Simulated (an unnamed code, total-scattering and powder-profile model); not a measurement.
**Local structure from G(r)**

The sample is crystalline Zn3Br. Simulated PDF in the usual small-box form: Gaussian pair peaks weighted by bi bj/⟨b⟩² (atomic numbers for X-rays), the baseline −4πρ₀r, resolution damping and a Fourier cut at Qmax. Settings: neutron weights, Uiso Br 0.0098, Zn 0.0126 Å², Qmax 35 Å⁻¹, Qdamp 0.017 Å⁻¹, Qbroad 0.01 Å⁻¹, δ₂ 1 Å², r up to 12.0 Å.

```csv
r (Å),G (Å⁻²)
0.90,-0.54
1.10,-0.66
1.20,-0.72
1.40,-0.84
1.50,-0.90
1.70,-1.02
1.80,-1.08
2.00,-1.20
2.20,-1.31
2.30,-1.27
2.50,0.27
2.60,1.90
2.80,1.34
3.00,-1.39
3.10,-1.52
3.30,1.28
3.40,3.64
3.60,3.15
3.70,1.86
3.90,0.01
4.10,-2.10
4.20,-2.44
4.40,-2.63
4.50,-2.69
4.70,-2.70
4.80,-2.26
5.00,2.29
5.20,5.53
5.30,3.38
5.50,-1.26
5.60,-2.17
5.80,-1.15
6.00,0.50
6.10,0.36
6.30,2.18
6.40,2.88
6.60,-1.06
6.70,-2.23
6.90,-1.16
7.10,-2.07
7.20,-1.93
7.40,1.61
7.50,1.86
7.70,-1.08
7.90,-0.97
8.00,-0.63
8.20,2.79
8.30,6.00
8.50,3.71
8.60,-0.22
8.80,-2.96
9.00,-3.39
9.10,-4.31
9.30,-4.64
9.40,-3.17
9.60,2.62
9.70,4.64
9.90,4.99
10.10,0.86
10.20,0.03
10.40,0.22
10.50,-0.15
10.70,-1.21
10.90,-1.98
11.00,-0.52
11.20,0.87
11.30,-0.19
11.50,-2.62
11.60,-2.13
11.80,0.84
```

Q: Which pairs make the first peaks, at what distances and how many?

| maximum (Å) | G (Å⁻²) | heaviest pairs near it |
| --- | --- | --- |
| 2.68 | 2.5 | Br–Zn 2.686 Å, 4 per Br on average; Zn–Zn 2.686 Å, 2.7 per Zn on average |
| 3.48 | 4.4 | Br–Zn 3.468 Å, 8 per Br on average; Zn–Zn 3.468 Å, 5.3 per Zn on average |

Weights bi bj/⟨b⟩² an atom pair: Br–Br 1.30, Br–Zn 1.09, Zn–Zn 0.91.

Some elements scatter nearly alike (Br and Zn), so their split among the neighbours comes from the model, not from G(r).

Below the shortest distance G follows −4πρ₀r with ρ₀ = 0.0478 Å⁻³, a slope of -0.600 Å⁻³. The cut at Qmax adds ripples of period 2π/Qmax = 0.18 Å.

The structure:

Space group I4/mmm (no. 139), a = 3.7991 Å, c = 11.6056 Å.

```csv
site,atom,x,y,z
2a,Br,0,0,0
2b,Zn,1/2,1/2,0
4d,Zn,1/2,0,1/4
```

A made-up structure: cell and coordinates come from a r2SCAN relaxation of a made-up starting structure.

Run time: 58 s on 4 threads of AMD EPYC 7B13 (Zen 3), shared host (unnamed code, cell relaxation, r2SCAN, Zn3Br, 4 atoms, k-mesh 8×8×8, cutoff 500 eV).

[Logs are printed without paths, hosts, clocks, repeated set-up lines and the standing remarks that a program may print on its own settings, such as how far it seeks lower states.]

[A formula made up here can match a known compound.]
